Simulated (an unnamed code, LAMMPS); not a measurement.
# Which site? a vacancy of O in amorphous 42Ga2O3-58Al2O3 (mol %) (95 atoms), part 2 of 3

Aim: make a vacancy of O at several sites of amorphous 42Ga2O3-58Al2O3 (mol %) (95 atoms), relax each, and compare their energies.

unnamed code; Kohn-Sham DFT, PBE, PAW (set soft_2), plane waves.

The cell: 16 Ga, 22 Al and 57 O. The quench rate of 100 K/ps is many orders above laboratory rates. The network of bonds at the start is that of the classical potential that made the cell. Only the Γ point is sampled, in a cell whose shortest periodic width is 10 Å.

So far. Step 2 (Single point at the start): The r.m.s. force at the start is 0.60 eV/Å. Step 3 (Relaxation): The relaxation converged after 14 steps, 3.19 eV below its start, with a largest force component of 0.029 eV/Å.

### 4. Single point at the relaxed geometry

One more single point at the end of the walk gives the fuller output and checks the residual forces.

Input file input.yaml:

```yaml
crystal:
  lattice:
    - [9.86095, 0.0, 0.0]
    - [0.0, 9.86095, 0.0]
    - [0.0, 0.0, 9.86095]
  atoms:
    - { symbol: Ga, position: [0.78888, 0.43452, 0.6734] }
    - { symbol: Ga, position: [0.61265, 0.57055, 0.83113] }
    - { symbol: Ga, position: [0.03489, 0.44408, 0.98125] }
    - { symbol: Ga, position: [0.55937, 0.73678, 0.57272] }
    - { symbol: Ga, position: [0.33429, 0.5704, 0.05526] }
    - { symbol: Ga, position: [0.33793, 0.53489, 0.52778] }
    [... 83 atom lines left out ...]
    - { symbol: O, position: [0.30984, 0.74734, 0.96237] }
    - { symbol: O, position: [0.63283, 0.25665, 0.51746] }
    - { symbol: O, position: [0.01799, 0.00751, 0.11058] }
    - { symbol: O, position: [0.226, 0.64141, 0.64345] }
    - { symbol: O, position: [0.51871, 0.17164, 0.19549] }
    - { symbol: O, position: [0.66357, 0.85622, 0.68976] }
kpoints:
  mp_grid: { grid: [1, 1, 1] }
hamiltonian:
  xc: pbe
scf:
  occupations: { method: fixed }
output:
  forces: true
  stress: true
  populations: true
  dos:
    method: { smearing: { sigma: 0.15 } }
    de: 0.1
    projected: { site_lists: { Al: [Al], Ga: [Ga], O: [O] } }
  eigenvalues: true
  write_density: true
  write_potential: true
  volumetric_format: npy
```

Started as:

```sh
dft run input.yaml --threads 4 --pin off --max-ram 8192MiB --backend cpu --events-out ev --progress --plain --runs-dir out
```

Numbers of over 12 decimals in the logs are rounded to 6 here.

Log:

```text
[...]
Crystal: 95 atoms, lattice volume = 958.862 Å³
Basis set: ecut = 420 eV, 18805 PW (Γ), exchange–correlation on 144×144×144 points (8 copies of the dense FFT grid, shifted against one another)
Bands: 403, of which v1, the nominal top of the filled ones, is band 308 counted from 1 (307 counted from 0)
Symmetry: 1 space group operations
[...]
k-points: 1
[...]
SCF iter   1: F=—  HF=-104779.077670 eV  |F-HF|=—  |Δ(HF+E_count)|=         —  Δρ=2.69e-3  dr2=7.27e-2  ethr=1.77e-3  ⟨swp⟩=5.0  Hψ=1401  notcnv=0  defer=92
[...]
SCF iter   9: F=-104779.079935 eV  HF=-104779.079935 eV  |F-HF|=1.46e-9  |Δ(HF+E_count)|=   1.33e-7  Δρ=1.86e-6  dr2=3.41e-8  ethr=1.62e-11  ⟨swp⟩=19.0  Hψ=3492  notcnv=0
SCF 1 converged in 9 iterations: F = -104779.079935 eV  dr2 = 3.41e-8
[...]
SCF converged after 9 iterations
Free energy (F): -104779.079935 eV
[...]
Internal energy: -104779.079935 eV  (E = F + TS)
E sigma→0 (E₀):  -104779.079935 eV
Fermi energy:    7.098433 eV
[...]
--- Forces (eV/Å), atoms counted from 1 ---
  atom   1  Ga     0.02108454    -0.02129921    -0.02834192
  atom   2  Ga    -0.00270770    -0.00317880    -0.00339573
  atom   3  Ga     0.02393226     0.00452577     0.01750950
  atom   4  Ga    -0.02149511     0.01187316     0.00010092
  atom   5  Ga    -0.00929925     0.00864704     0.00332971
  atom   6  Ga    -0.01387170     0.00878939    -0.02269711
  atom   7  Ga     0.01605269     0.01252227     0.00512586
  atom   8  Ga     0.00370166    -0.01131011    -0.00702812
  atom   9  Ga    -0.01038801     0.00561765     0.00625852
  atom  10  Ga    -0.01214984    -0.00903802    -0.00033942
  atom  11  Ga    -0.00768776     0.00035278     0.00032259
  atom  12  Ga    -0.01502570    -0.00280798     0.02601288
  atom  13  Ga    -0.00934631    -0.00680868     0.00437469
  atom  14  Ga     0.02216483     0.00671712    -0.00044234
[...]
atom  94  O      0.01546937    -0.00162953    -0.01069107
  atom  95  O      0.00172072     0.00165464     0.00541741
  max |Σ_I F_I| component: 2.88e-5 eV/Å
--- Stress (GPa, compression-positive) ---
        9.356029      -0.396256      -0.534073
       -0.396246       9.097169       2.268940
       -0.534074       2.268942       6.988128
  P = ⅓ Tr σ = 8.4804 GPa (84.804 kbar)
--- Band table (eV) ---
[...]
--- Löwdin populations: 95 sites ---
  site symbol       q [e]
     0     Ga     11.9776
     1     Ga     11.9560
     2     Ga     11.9436
[...]
94      O      6.6899
  spilling = 0.005417 (of n_electrons = 616.000000)
```

The job ended after 11 s (4 threads of Intel Xeon Platinum 8559C (Emerald Rapids), shared host; peak memory 1.5 GiB; 38 s of CPU time).

Numbers from this run:

| Quantity | Value |
| --- | --- |
| free energy | -104779.0799 eV |
| free energy per atom | -1102.9377 eV/atom |
| SCF cycles | 9 |
| pressure | 8.48 GPa |
| r.m.s. force component | 0.00917 eV/Å |
| longest force | 0.04125 eV/Å |
| Fermi energy | 7.098 eV |
| gap (highest filled to lowest empty level) | 3.172 eV |
| spilling of the projection | 0.005417 |

Löwdin charges by element and coordination (they lack the spilled electrons, 0.035 e an atom on average):

| element | coordination | atoms | mean charge (e) | spread | least | most |
| --- | --- | --- | --- | --- | --- | --- |
| Al | all | 22 | 1.33 | 0.0291 | 1.28 | 1.38 |
| Al | 4 | 6 | 1.36 | 0.0115 | 1.34 | 1.38 |
| Al | 5 | 11 | 1.33 | 0.0171 | 1.30 | 1.36 |
| Al | 6 | 5 | 1.29 | 0.01 | 1.28 | 1.30 |
| Ga | all | 16 | 1.05 | 0.0169 | 1.02 | 1.08 |
| Ga | 4 | 2 | 1.07 | 0.0125 | 1.06 | 1.08 |
| Ga | 5 | 10 | 1.05 | 0.0107 | 1.02 | 1.06 |
| Ga | 6 | 4 | 1.04 | 0.0227 | 1.02 | 1.07 |
| O | all | 57 | -0.750 | 0.055 | -0.852 | -0.633 |
| O | 3 | 38 | -0.761 | 0.0558 | -0.852 | -0.633 |
| O | 4 | 18 | -0.725 | 0.0445 | -0.807 | -0.638 |
| O | 5 | 1 | -0.798 | 0 | -0.798 | -0.798 |

States in the cell by windows of 1 eV, zero at the Fermi level; the larger projections on atomic orbitals stand beside the total:

```
from (eV)  to (eV)  total   O p   O s   Ga d
      -18      -17   57.1   0.3  41.9    2.7
      -17      -16   30.9   0.1  24.9    1.4
      -16      -15    0.3   0.0   0.2    0.0
      -15      -14    0.0   0.0   0.0    0.0
      -14      -13   39.2   0.7   0.3   37.9
      -13      -12  117.8   2.0   2.9  111.9
      -12      -11    3.1   0.1   0.3    2.6
      -11       -8    0.0   0.0   0.0    0.0
       -8       -7    1.8   1.2   0.0    0.0
       -7       -6   26.4  17.7   0.6    0.2
       -6       -5   31.4  22.5   1.1    0.3
       -5       -4   43.6  32.8   1.5    0.4
       -4       -3   50.3  40.6   1.3    0.5
       -3       -2   56.7  49.4   0.8    0.5
       -2       -1   68.3  63.1   0.6    0.6
       -1        0   61.3  58.7   0.3    0.4
        0        1    2.1   2.0   0.0    0.0
        1        2    0.0   0.0   0.0    0.0
        2        3    0.2   0.0   0.0    0.0
        3        4    1.8   0.1   0.6    0.0
        4        5    0.8   0.2   0.1    0.0
```

With fixed occupations the program's Fermi level is the highest filled level; weight inside the gap is the broadening of levels at its edges.

Between -20 and -18 eV lie 26 more states.

The levels nearest the highest filled one (over half full), pooled over k-points and spins:

```csv
level less the highest filled one (eV),occupation
-0.223,2
-0.155,2
-0.108,2
-0.0831,2
-0.042,2
0,2
3.17,0
5.08,0
5.16,0
5.32,0
5.40,0
5.53,0
```

Valence density in the bc plane at fractional x = 0.321, with atoms of Ga and Al and O within 0.2 Å of it. It is the smooth field of the valence electrons, not physical close to the nuclei.

Values in e/Å³, 13 rows by 16 columns, each cell a mean:
```
 0  0  0  0  0  0  0  0  1  1  1  4  5  1  0  0
 0  0  0  0  0  0  0  2  6  2  0  1  1  0  0  0
 0  0  0  0  0  0  0  1  2  1  0  0  0  1  2  0
 0  0  0  0  0  1  1  0  0  0  0  0  0  3  4  1
 0  0  0  0  0  4  5  1  0  0  0  0  0  0  1  0
 0  0  0  0  0  2  2  1  9  3  0  0  0  0  0  0
 0  0  0  0  0  0  0  1 10  3  0  0  0  0  0  0
 1  3  2  0  0  0  0  0  0  0  0  0  0  0  0  0
 1  4  3  0  0  0  0  0  0  0  0  0  0  0  0  0
 0  0  0  0  0  0  0  0  0  0  0  0  0  1  1  0
 0  0  0  0  0  1  1  0  0  0  0  0  0  0  0  0
 0  0  0  0  0  1  2  1  2  7  1  0  0  0  0  0
 0  0  0  0  0  0  1  0  4 15  1  1  2  0  0  0
```
Columns run along b (9.9 Å), rows up along c (9.9 Å). Atoms in or near the plane, at fractional coordinates: Ga at (0.57, 0.06), Ga at (0.53, 0.53), Al at (0.69, 0.79), Al at (0.95, 0.58), Al at (0.36, 0.81), Al at (0.92, 0.91), Al at (0.26, 0.23), O at (0.37, 0.63), O at (0.52, 0.87), O at (0.10, 0.37), O at (0.75, 0.96).

Electrostatic potential energy in the bc plane at fractional x = 0.321, with atoms of Ga and Al and O within 0.2 Å of it. With pseudopotentials it is smooth inside the atoms' cores, unlike the true potential.

Values in eV, 13 rows by 16 columns, each cell a mean:
```
  3  12  13  13  11   9  10   8  -5   0   5 -20 -25  -5  -3  -6
  4  12  13  12   3  -5  -4 -12 -27  -8   0  -5  -1  -1  -3  -5
 11  13  13  10  -3  -1  -4  -1  -4   0  -3   0  -3  -5 -11   6
 10  13  13  11   5  -4  -3   8  11   7  -3  -3   4 -15 -22   6
 -2  10  12  10   8 -20 -25   4   4   6   8  10  11   8  -4  -4
 -6   7   6  -3  -3  -8  -9  -6 -13 -11   5  12  12   7  -6   0
  4   9   2  -7  -7   1   8  -6 -14 -11   5  11  12  10   4  -1
  8 -14 -10   0   0   8  11   8   4   6  10  11  10  10  11  11
  6 -21 -15   2   1   7  12  12  12  12  12   8   1   2   9  12
  9   8   4  -5  -1  -3   9  12  12  13  12   8   0   0   8  10
 10  11   7  -4  -4  -2   6  11   8   7  10  11  10  10  11  11
 12  13  12  10   9  -3 -16   5  -9 -12  -2  11  13  13  12  11
 10  13  13  13  13  12  10   6 -12 -12  -6  -1  -2   9   4   5
```
Columns run along b (9.9 Å; values clipped at the 3rd and 97th percentile), rows up along c (9.9 Å). Atoms in or near the plane, at fractional coordinates: Ga at (0.57, 0.06), Ga at (0.53, 0.53), Al at (0.69, 0.79), Al at (0.95, 0.58), Al at (0.36, 0.81), Al at (0.92, 0.91), Al at (0.26, 0.23), O at (0.37, 0.63), O at (0.52, 0.87), O at (0.10, 0.37), O at (0.75, 0.96).

Filled and empty levels are parted by 3.17 eV (at Γ alone); a semilocal functional tends to put such gaps too low. In a disordered cell it changes from sample to sample, and tail or defect levels can set it. Mean Löwdin charges: Al +1.33, Ga +1.05, O -0.75 e (they miss 0.54 % of the electrons, so they add up to more than the cell's charge).

### 5. Vacancy of O, site O56

The site has 3 bonded neighbours (Al3) at 1.80 Å on average, by cutoffs that count no bonds between two metal atoms or like ions. The change is made in the relaxed cell and the atoms are relaxed again, with spin allowed.

Input file input.yaml:

```yaml
crystal:
  lattice:
    - [9.86095, 0.0, 0.0]
    - [0.0, 9.86095, 0.0]
    - [0.0, 0.0, 9.86095]
  atoms:
    [... atom lines 1 to 52 left out ...]
    - { symbol: O, position: [0.82852, 0.26088, 0.29082] }
    - { symbol: O, position: [0.15239, 0.52662, 0.11008] }
    - { symbol: O, position: [0.68915, 0.72102, 0.95479] }
    - { symbol: O, position: [0.36851, 0.38067, 0.10955] }
    - { symbol: O, position: [0.98218, 0.7802, 0.31643] }
    - { symbol: O, position: [0.1892, 0.33108, 0.35181] }
    - { symbol: O, position: [0.23646, 0.14793, 0.12442] }
    [... atom lines 60 to 94 left out ...]
magnetization:
  spin_polarized: true
kpoints:
  mp_grid: { grid: [1, 1, 1] }
hamiltonian:
  xc: pbe
scf:
  occupations: { method: fermi_dirac, width: 0.025 }
  lower_state_search: "off"
output:
  forces: true
  eigenvalues: true
relax:
  f_tol: 0.05
  max_steps: 90
```

Log:

```text
[...]
Crystal: 94 atoms, lattice volume = 958.862 Å³
Basis set: ecut = 420 eV, 18805 PW (Γ), exchange–correlation on 144×144×144 points (8 copies of the dense FFT grid, shifted against one another)
Bands: 400, of which v1, the nominal top of the filled ones, is band 305 counted from 1 (304 counted from 0)
Symmetry: 1 space group operations
[...]
k-points: 1
[...]
Starting moments: Σ|m| = 1.8 μB on 3 of 94 sites
[...]
SCF iter   1: F=—  HF=-104247.142640 eV  |F-HF|=—  |Δ(HF+E_count)|=         —  Δρ=6.06e-2 (↑6.06e-2 ↓6.06e-2)  dr2=1.21e2  dr2_m=6.12e-2  M=0.000 μB ∫|m|=0.639 μB  β_m=0.30  ethr=3.10e-3  ⟨swp⟩=6.0  Hψ=3178  notcnv=0  defer=33
[...]
spin=Collinear: Resta preconditioning applied to the charge; magnetization (m = ρ↑ − ρ↓) channel mixes plain (no charge-response kernel on spin).
SCF iter   2: F=—  HF=-104221.094376 eV  |F-HF|=—  |Δ(HF+E_count)|=    2.60e1  Δρ=3.54e-2 (↑3.54e-2 ↓3.54e-2)  dr2=3.83e1  dr2_m=3.68e-2  M=0.000 μB ∫|m|=0.361 μB  β_m=0.30  ethr=3.10e-3  ⟨swp⟩=3.0  Hψ=1541  notcnv=0  defer=175
[...]
SCF iter   6: F=—  HF=-104208.254985 eV  |F-HF|=—  |Δ(HF+E_count)|=   9.32e-2  Δρ=8.87e-4 (↑8.87e-4 ↓8.87e-4)  dr2=1.28e-2  dr2_m=3.00e-3  M=0.000 μB ∫|m|=0.108 μB  β_m=0.30  ethr=2.11e-5  ⟨swp⟩=3.0  Hψ=1142  notcnv=0  defer=174
[...]
spin-set hold released at iteration 6 (site moments contracting): the magnetisation degrees of freedom join the quasi-Newton model from the next iteration; the mixer history was flushed
SCF iter   7: F=—  HF=-104208.261442 eV  |F-HF|=—  |Δ(HF+E_count)|=   6.46e-3  Δρ=6.17e-4 (↑6.06e-4 ↓6.17e-4)  dr2=5.93e-3  dr2_m=1.68e-3  M=0.000 μB ∫|m|=0.084 μB  β_m=0.59  ethr=2.09e-6  ⟨swp⟩=2.0  Hψ=862  notcnv=0  defer=174
[...]
SCF iter  11: F=-104208.271692 eV  HF=-104208.271689 eV  |F-HF|=2.23e-6  |Δ(HF+E_count)|=   7.84e-6  Δρ=8.63e-6 (↑8.63e-6 ↓8.60e-6)  dr2=1.93e-6  dr2_m=2.77e-7  M=0.000 μB ∫|m|=0.001 μB  ethr=1.02e-8  ⟨swp⟩=14.5  Hψ=4428  notcnv=0
WARN: the starting moments were not kept: the SCF closed with an absolute magnetisation of 1.0e-3 μB, where they sum to 1.8 μB in size (3 sites). That is at most 0.1 of that sum. Measured as dr2_m measures the in/out step, that magnetisation stands 3.5e-8 eV from none, [...]
SCF 1 converged in 11 iterations: F = -104208.271692 eV  dr2 = 1.93e-6
[...]
relax step   1: F+E_penalty+E_count = -104208.27169154 eV  Δ(F+E_penalty+E_count) = +0.000e0 eV  max|allowed force component| = 1.672e0 eV/Å  Δτ_max = 0.0000 Å  (11 SCF iters, dr2 threshold 6.25e-5 eV, accepted)
[... from here on, the SCF cycles and remarks between the steps are left out ...]
relax step   2: F+E_penalty+E_count = -104208.66356159 eV  Δ(F+E_penalty+E_count) = -3.919e-1 eV  max|allowed force component| = 8.596e-1 eV/Å  Δτ_max = 0.1815 Å  (6 SCF iters, dr2 threshold 1.00e-4 eV, accepted)
relax step   3: F+E_penalty+E_count = -104208.78636851 eV  Δ(F+E_penalty+E_count) = -1.228e-1 eV  max|allowed force component| = 4.192e-1 eV/Å  Δτ_max = 0.1082 Å  (6 SCF iters, dr2 threshold 4.62e-5 eV, accepted)
relax step   4: F+E_penalty+E_count = -104208.55522176 eV  Δ(F+E_penalty+E_count) = +2.311e-1 eV  max|allowed force component| = 5.835e-1 eV/Å  Δτ_max = 0.2000 Å  (7 SCF iters, dr2 threshold 4.18e-5 eV, rejected (line search))
relax step   5: F+E_penalty+E_count = -104208.83661321 eV  Δ(F+E_penalty+E_count) = -5.024e-2 eV  max|allowed force component| = 8.644e-2 eV/Å  Δτ_max = 0.0581 Å  (10 SCF iters, accepted)
relax step   6: F+E_penalty+E_count = -104208.79165142 eV  Δ(F+E_penalty+E_count) = +4.496e-2 eV  max|allowed force component| = 3.877e-1 eV/Å  Δτ_max = 0.0922 Å  (9 SCF iters, rejected (line search))
relax step   7: F+E_penalty+E_count = -104208.84089366 eV  Δ(F+E_penalty+E_count) = -4.280e-3 eV  max|allowed force component| = 6.578e-2 eV/Å  Δτ_max = 0.0153 Å  (9 SCF iters, accepted)
relax step   8: F+E_penalty+E_count = -104208.84369229 eV  Δ(F+E_penalty+E_count) = -2.799e-3 eV  max|allowed force component| = 3.037e-2 eV/Å  Δτ_max = 0.0163 Å  (7 SCF iters, accepted)
SCF converged after 7 iterations
Magnetization: 0.0000 μB (305.0000 up, 305.0000 down)
Absolute magnetization: 0.0001 μB (∫|ρ↑−ρ↓|, with the PAW one-centre terms)
[...]
Per-site moments (μB) at R_I (Å): [(8.544403845018008e-9, 0.769121), (3.9637192756842366e-9, 0.750035), (-3.851617161178015e-8, 0.776802), (6.3410974486871676e-9, 0.771161), (6.018291352262763e-8, 0.790647), [...]
Free energy (F): -104208.843692 eV
[...]
Internal energy: -104208.843692 eV  (E = F + TS)
E sigma→0 (E₀):  -104208.843692 eV
Fermi energy:    9.483924 eV
[...]
Σ components = -104208.843692   (vs F -104208.843692, Δ=0.00e0)
--- Forces (eV/Å), atoms counted from 1 ---
  atom   1  Ga    -0.01355449    -0.00226076     0.00431979
  atom   2  Ga     0.00982628    -0.00167736    -0.00637018
  atom   3  Ga    -0.00148275    -0.00047529    -0.00443127
  atom   4  Ga     0.00535387    -0.00417783     0.01447016
[...]
atom  94  O      0.00305398    -0.00108315    -0.00203764
  max |Σ_I F_I| component: 1.69e-4 eV/Å
--- Band table (eV) ---
[...]
--- Relaxed structure (8 steps of the walk, 6 accepted, 0 SCFs on fresh bases) ---
  F+E_penalty+E_count = -104208.84369229 eV   max|allowed force component| = 3.037e-2 eV/Å
  atoms:
    - { symbol: Ga, position: [0.789956, 0.432371, 0.675886] }
    - { symbol: Ga, position: [0.609505, 0.571216, 0.830141] }
    - { symbol: Ga, position: [0.034329, 0.443016, 0.983358] }
    - { symbol: Ga, position: [0.560761, 0.739983, 0.573510] }
[...]
- { symbol: O, position: [0.665518, 0.858588, 0.690822] }
```

Elapsed: 1.9 min, on 4 threads; peak memory 2.4 GiB; 7.2 min of CPU time.

The program notes that starting moments were not kept.

The relaxation converged after 8 steps, 0.572 eV below its start, with a largest force component of 0.030 eV/Å.

The surroundings of the place of the removed atom, after relaxation: 10 atoms, nearest first, with positions taken from that point. Atoms keep their numbers of the cell before the removal, where the removed atom was number 56.

| atom | x | y | z | distance (Å) | bonds |
| --- | --- | --- | --- | --- | --- |
| Al31 | 1.26 | -0.67 | 0.06 | 1.43 | 3 |
| Al23 | -1.55 | -0.82 | 0.02 | 1.76 | 4 |
| Al18 | -0.69 | 1.53 | 0.81 | 1.86 | 5 |
| O84 | -1.92 | 0.93 | -0.52 | 2.20 | 4 |
| O92 | -1.47 | 0.07 | 1.92 | 2.41 | 5 |
| O74 | 1.53 | -1.13 | -1.65 | 2.51 | 3 |
| O60 | 0.65 | 1.46 | 2.03 | 2.58 | 3 |
| O90 | 1.19 | -2.41 | 0.52 | 2.74 | 3 |
| O83 | -0.25 | 2.96 | -0.38 | 3.00 | 4 |
| O81 | 2.99 | -0.30 | 0.45 | 3.04 | 3 |

The column of bonds counts only the pairs O-Al within 2.43 Å, O-Ga within 2.48 Å; other neighbours, such as metal atoms beside each other in a compound, aren't counted, and periodic images can show an atom twice.

The largest move is 0.29 Å, by Al31.

### 6. Vacancy of O, site O92

The site has 5 bonded neighbours (Al5) at 2.02 Å on average. 

Input and log are left out; they have the form of those shown for this kind of step.

Run time: 3.7 min. Hardware: 4 threads of Intel Xeon Platinum 8559C (Emerald Rapids), shared host; peak memory 2.4 GiB.

The relaxation converged after 16 steps, 0.427 eV below its start, with a largest force component of 0.030 eV/Å.

The surroundings of the place of the removed atom, after relaxation: 10 atoms, nearest first, with positions taken from that point. Atoms keep their numbers of the cell before the removal, where the removed atom was number 92.

| atom | x | y | z | distance (Å) | bonds |
| --- | --- | --- | --- | --- | --- |
| Al26 | -0.93 | 0.99 | 0.98 | 1.67 | 3 |
| Al18 | 0.80 | 1.54 | -1.10 | 2.06 | 5 |
| Al23 | -0.27 | -0.72 | -1.94 | 2.09 | 4 |
| O56 | 1.42 | -0.13 | -1.71 | 2.23 | 3 |
| Al21 | 1.81 | 0.19 | 1.44 | 2.32 | 4 |
| Al33 | -1.17 | -1.89 | 0.68 | 2.33 | 4 |
| O77 | -0.49 | -2.12 | -0.84 | 2.34 | 3 |
| O66 | 0.29 | 0.58 | 2.24 | 2.34 | 3 |
| O46 | -2.00 | -0.42 | 1.25 | 2.40 | 3 |
| O60 | 2.12 | 1.38 | 0.18 | 2.54 | 3 |

The column of bonds counts only the pairs O-Al within 2.27 Å, O-Ga within 2.43 Å; other neighbours, such as metal atoms beside each other in a compound, aren't counted, and periodic images can show an atom twice.

The largest move is 0.37 Å, by Al33.

### 7. Vacancy of O, site O82

The site has 3 bonded neighbours (AlGa2) at 1.88 Å on average. 

Input and log are left out; they have the form of those shown for this kind of step.

It took 1.8 min on 4 threads of Intel Xeon Platinum 8559C (Emerald Rapids), shared host; peak memory 2.4 GiB; 6.8 min of CPU time.

The relaxation converged after 8 steps, 0.574 eV below its start, with a largest force component of 0.041 eV/Å.

[end of part 2 of 3]

[Logs are printed without paths, hosts, clocks, repeated set-up lines and the standing remarks that a program may print on its own settings, such as how far it seeks lower states.]

[Hosts, paths, dates, database ids (printed as entryN), source tags and the programs' standing remarks are cut or masked in the printed files.]
